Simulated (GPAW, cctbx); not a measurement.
## AlGaSb6: deformation density and structure factors from DFT

Aim: compute the bonding part of the density of AlGaSb6, find which reflections carry it, and see how it biases an ordinary refinement.

The start was made by putting kin elements into a known structure type; the compound need not exist, or be stable, in this form. All numbers below are calculated.

## 1. Relax the structure

The density hangs on the geometry, so cell and atoms are relaxed first, with the symmetry held. The cutoff is set higher than for the density because stress converges slowly with plane waves.

Settings: GPAW 26.7.0, PBE, 570 eV, 3×3×3 k-points, Fermi–Dirac width 0.05 eV, BFGS to 0.03 eV/Å.

```text
cell
1.0
     5.835000000    0.000000000    0.000000000
     0.000000000    5.835000000    0.000000000
     0.000000000    0.000000000    5.835000000
Sb Ga Al
6 1 1
Direct
0.251400000 0.000000000 0.500000000
0.500000000 0.748600000 0.000000000
0.000000000 0.500000000 0.251400000
0.748600000 0.000000000 0.500000000
0.500000000 0.251400000 0.000000000
0.000000000 0.500000000 0.748600000
0.000000000 0.000000000 0.000000000
0.500000000 0.500000000 0.500000000
```

```console
$ OMP_NUM_THREADS=1 mpirun -n 4 gpaw python run.py > gpaw.log
```

```text
BFGS:    0      -30.362179        0.468550
BFGS:    1      -30.372231        0.446591
BFGS:    2      -30.474013        0.057551
BFGS:    3      -30.475699        0.022979
cell  5.9438 5.9438 5.9438  90.00 90.00 90.00
volume 209.985 A^3, largest force 0.023 eV/A, largest stress 0.08 GPa
```

After 3 steps the volume has changed by +5.7 % and the energy by -0.114 eV; the largest stress left is 0.08 GPa. It took 39 s on 4 cores of Intel(R) Xeon(R) Platinum 8375C CPU @ 2.90GHz (Ice Lake) (shared host), peak memory 1.2 GiB.

Relaxed structure: Pm-3 (no. 200), a = 5.9438 Å, b = 5.9438 Å, c = 5.9438 Å, α = 90.00°, β = 90.00°, γ = 90.00°.

```csv
atom,mult.,x,y,z
Sb1,6,0.2560,0,1/2
Ga1,1,0,0,0
Al1,1,1/2,1/2,1/2
```

## 2. Density and charge transfer

X-rays see the whole electron density, so the PAW density is rebuilt with its core regions. Subtracting spherical free atoms from the same code cancels the cores and leaves the deformation density Δρ, the part due to bonding.

Settings: PBE, 450 eV, 3×3×3 k-points, Fermi–Dirac width 0.05 eV; primitive cell of 8 atoms.

```console
$ OMP_NUM_THREADS=1 mpirun -n 4 gpaw python run.py > gpaw.log
```

```text
|iter:   1|       0s |  -30.199149 | +0.76 |       |
|iter:   2|       1s |  -30.282703 | -1.21 | -1.70 |
|iter:   3|       1s |  -30.213326 | -1.92 | -1.74 |
...
|iter:   8|       4s |  -30.203261c| -6.09 | -4.17c|
|iter:   9|       4s |  -30.203262c| -6.84 | -4.70c|
|iter:  10|       5s |  -30.203261c| -7.56c| -5.16c|
```

```text
grid (60, 60, 60)  electrons 350.000  moved by bonding 0.759 e
deformation density beyond 0.5 A of the nuclei: max 0.048, min -0.026 e/A^3
atom        x       y       z   Voronoi charge  moment
Sb1    0.2560  0.0000  0.5000      0.018       0.00
Sb2    0.5000  0.7440  0.0000      0.018       0.00
Sb3    0.0000  0.5000  0.2560      0.018       0.00
Sb4    0.7440  0.0000  0.5000      0.018       0.00
Sb5    0.5000  0.2560  0.0000      0.018       0.00
Sb6    0.0000  0.5000  0.7440      0.018       0.00
Ga7    0.0000  0.0000  0.0000     -0.051       0.00
Al8    0.5000  0.5000  0.5000     -0.059       0.00
mean inner potential of superposed free atoms 17.986 V
total magnetic moment 0.000 muB
```

Deformation density in a plane through the shortest contact of the Sb atom at the origin, in 0.01 e/Å³ (clipped at ±99); x from -1.6 to 4.5 Å, y from 2.4 down to -2.4 Å:

```text
  2   2   1   1   1   0  -2  -2  -2  -2   0   1   1   1   2   2
  1   1   1   1   1   1   0  -1  -1   0   1   1   1   1   1   1
  0   0   0   0   1   1   1   1   1   1   1   1   0   0   0   0
  0   0  -1  -1  -1   0   1   1   1   1   0  -1  -1  -1   0   0
  0   0  -1  -2  -1  -2  -1   1   1  -1  -2  -1  -2  -1   0   0
  2   1  -1  -1   .  -1  -1   3   3  -1  -1   .  -1  -1   1   2
  3   2   1   .   .   .   0   4   4   0   .   .   .   1   2   3
  2   1  -1  -1   .  -1  -1   3   3  -1  -1   .  -1  -1   1   2
  0   0  -1  -2  -1  -2  -1   1   1  -1  -2  -1  -2  -1   0   0
  0   0  -1  -1  -1   0   1   1   1   1   0  -1  -1  -1   0   0
  0   0   0   0   1   1   1   1   1   1   1   1   0   0   0   0
  1   1   1   1   1   1   0  -1  -1   0   1   1   1   1   1   1
  2   2   1   1   1   0  -2  -2  -2  -2   0   1   1   1   2   2
```

Atoms in or within 0.15 Å of the plane: Sb (0.0, 0.0), Sb (2.9, 0.0) Å. Dots mark points within about 0.45 Å of a nucleus; large values next to them are atomic features.

Al gains most (-0.06 e) and Sb loses most (+0.02 e), which isn't the order of electronegativity: valence and coordination count too, and Voronoi cells cut space at the midplane whatever the atoms' sizes. Such charges fall far short of formal ones, since overlapping free atoms already put density on their neighbours. Along the shortest contact from the Sb atom at the map's origin, Sb–Sb at 2.90 Å, Δρ is +0.05 e/Å³ at the midpoint: little piles up between the atoms. At the midpoints of other shortest contacts it is +0.01 (Sb–Al, 3.31 Å) and +0.01 (Sb–Ga, 3.34 Å) e/Å³. Point values carry grid noise of about 0.01 e/Å³. The run needed 10 iterations, 12 s.

## 3. From the density to structure factors

The Fourier components of Δρ, added to those of the free atoms, give the static X-ray structure factors; the Mott–Bethe relation turns them into the Fourier components V of the potential that fast electrons feel.

```text
static structure factors of the conventional cell: F in electrons, V (Mott-Bethe) in volts
   h  k  l      d  |F| table  |F| free   |F| DFT   change   |V| free  |V| DFT  change %
   0  1  0  5.9438    14.008    13.989    13.977   -0.011     0.139    0.147      6.2
   0  1  1  4.2029    53.388    53.373    53.321   -0.052     1.784    1.804      1.1
   1  1  1  3.4317    26.775    26.777    26.820    0.043     0.699    0.688     -1.6
   0  2  0  2.9719   121.826   121.891   121.826   -0.065     4.703    4.716      0.3
   0  1  2  2.6581   179.331   179.363   179.244   -0.118     5.941    5.959      0.3
   0  2  1  2.6581   153.583   153.661   153.475   -0.186     5.534    5.563      0.5
   1  2  1  2.4265   114.745   114.735   114.498   -0.238     3.981    4.012      0.8
   0  2  2  2.1015    44.868    44.954    44.843   -0.111     1.202    1.213      0.9
   1  2  2  1.9813    11.822    11.741    11.766    0.025     0.208    0.206     -1.0
   0  3  0  1.9813    23.216    23.134    23.121   -0.013     0.543    0.544      0.2
   0  1  3  1.8796    54.723    54.824    54.849    0.025     1.425    1.423     -0.1
   0  3  1  1.8796    32.378    32.482    32.594    0.113     0.788    0.779     -1.1
   1  3  1  1.7921    11.360    11.269    11.311    0.041     0.205    0.202     -1.4
   2  2  2  1.7158   185.050   185.108   185.076   -0.033     4.886    4.888      0.0
```

The largest X-ray change is -0.24 e on 121, 0.2 % of |F|. For electrons V goes as (Z − F)/g², so a change of F counts against Z − F, which is small at low angle and wherever the atoms' terms cancel: |V| of 010 moves by +6.2 % (0.14 to 0.15 V) against -0.1 % in |F|. The last three rows still change by up to 0.11 e; the table stops while the angles are still low. The tabulated Hartree–Fock atoms differ from the free DFT atoms by up to 0.10 e, so the choice of reference atom matters too.

## 4. The functional ladder

The same geometry is run with other functionals, to see whether the bonding signal is larger than the spread between approximations. Free atoms are LDA for LDA and PBE otherwise. Any other changed setting is in the row's label.

| run | ΔF 121 (e) | ΔF 021 (e) | ΔF 012 (e) | q(Al) (e) | moved (e) | time |
| --- | --- | --- | --- | --- | --- | --- |
| PBE | -0.238 | -0.186 | -0.118 | -0.059 | 0.759 | 12 s |
| LDA | -0.226 | -0.180 | -0.111 | -0.047 | 0.698 | 12 s |
| RPBE | -0.252 | -0.199 | -0.123 | -0.062 | 0.849 | 13 s |

At the base's settings ΔF(121) spans -0.252 to -0.226 e, a spread of 11 % of the PBE value; over the three listed reflections the spread is at most 11 %, so sign and size hold across the functionals. Times are from shared hosts.

## 5. What a spherical-atom refinement makes of it

Routine crystallography fits spherical atoms. To see the bias, intensities are simulated from tabulated atoms plus the DFT change ΔF, so that bonding alone can misfit (13612 reflections of the full sphere, merged to the counts below, to 0.4 Å, 0.5 % proportional noise plus counting noise, assumed isotropic U as listed, Δρ smeared by the mean U) and refined with cctbx over different ranges.

| range | data | R1 | GooF | U Sb1 (true 0.0071) | U Ga1 (true 0.0086) | U Al1 (true 0.0114) | largest shift (Å) | Δρ max, min (e/Å³) |
| --- | --- | --- | --- | --- | --- | --- | --- | --- |
| all data | 661 | 0.0032 | 0.97 | 0.0071 | 0.0086 | 0.0114 | 0.0000 | 0.30, -0.25 |
| low resolution, d > 0.84 | 87 | 0.0020 | 1.07 | 0.0071 | 0.0085 | 0.0112 | 0.0001 | 0.13, -0.09 |
| high order, d < 0.75 | 545 | 0.0040 | 0.97 | 0.0071 | 0.0086 | 0.0114 | 0.0000 | 0.26, -0.20 |
| occupancies free, d > 0.7 | 139 | 0.0018 | 0.93 | 0.0071 | 0.0086 | 0.0109 | 0.0001 | 0.12, -0.09 |

With all data GooF is 0.97, so at this noise the bonding hardly shows; the top residual peak lies 1.45 Å from Sb and 1.45 Å from Sb, between them. No U is off by more than 3 s.u. at low resolution. With Sb1 held at 1 and the scale free, the other occupancies refine to Ga1 1.000(0.001) and Al1 0.991(0.004), within three s.u. of full.

## 6. Answer

Bonding moves 0.76 e in the primitive cell of AlGaSb6 and changes the structure factors of the conventional cell in the table above by at most 0.24 e (121, 0.2 %), and among reflections above 2 % of the strongest by up to 0.4 % (131). The shortest bond, Sb–Sb, has Δρ = +0.05 e/Å³ at its midpoint. At the base's settings ΔF(121) spans -0.252 to -0.226 e, a spread of 11 % of the PBE value; over the three listed reflections the spread is at most 11 %, so sign and size hold across the functionals. With all data GooF is 0.97, so at this noise the bonding hardly shows. Limits: static density, frozen cores, no spin–orbit coupling.

[Outputs are excerpts: Python notices, other lines and further rows are left out; steps that failed or that the build refused (PBEsol, TPSS) are not shown.]

[Logs are printed without paths, hosts, clocks, repeated set-up lines and the standing remarks that a program may print on its own settings, such as how far it seeks lower states.]
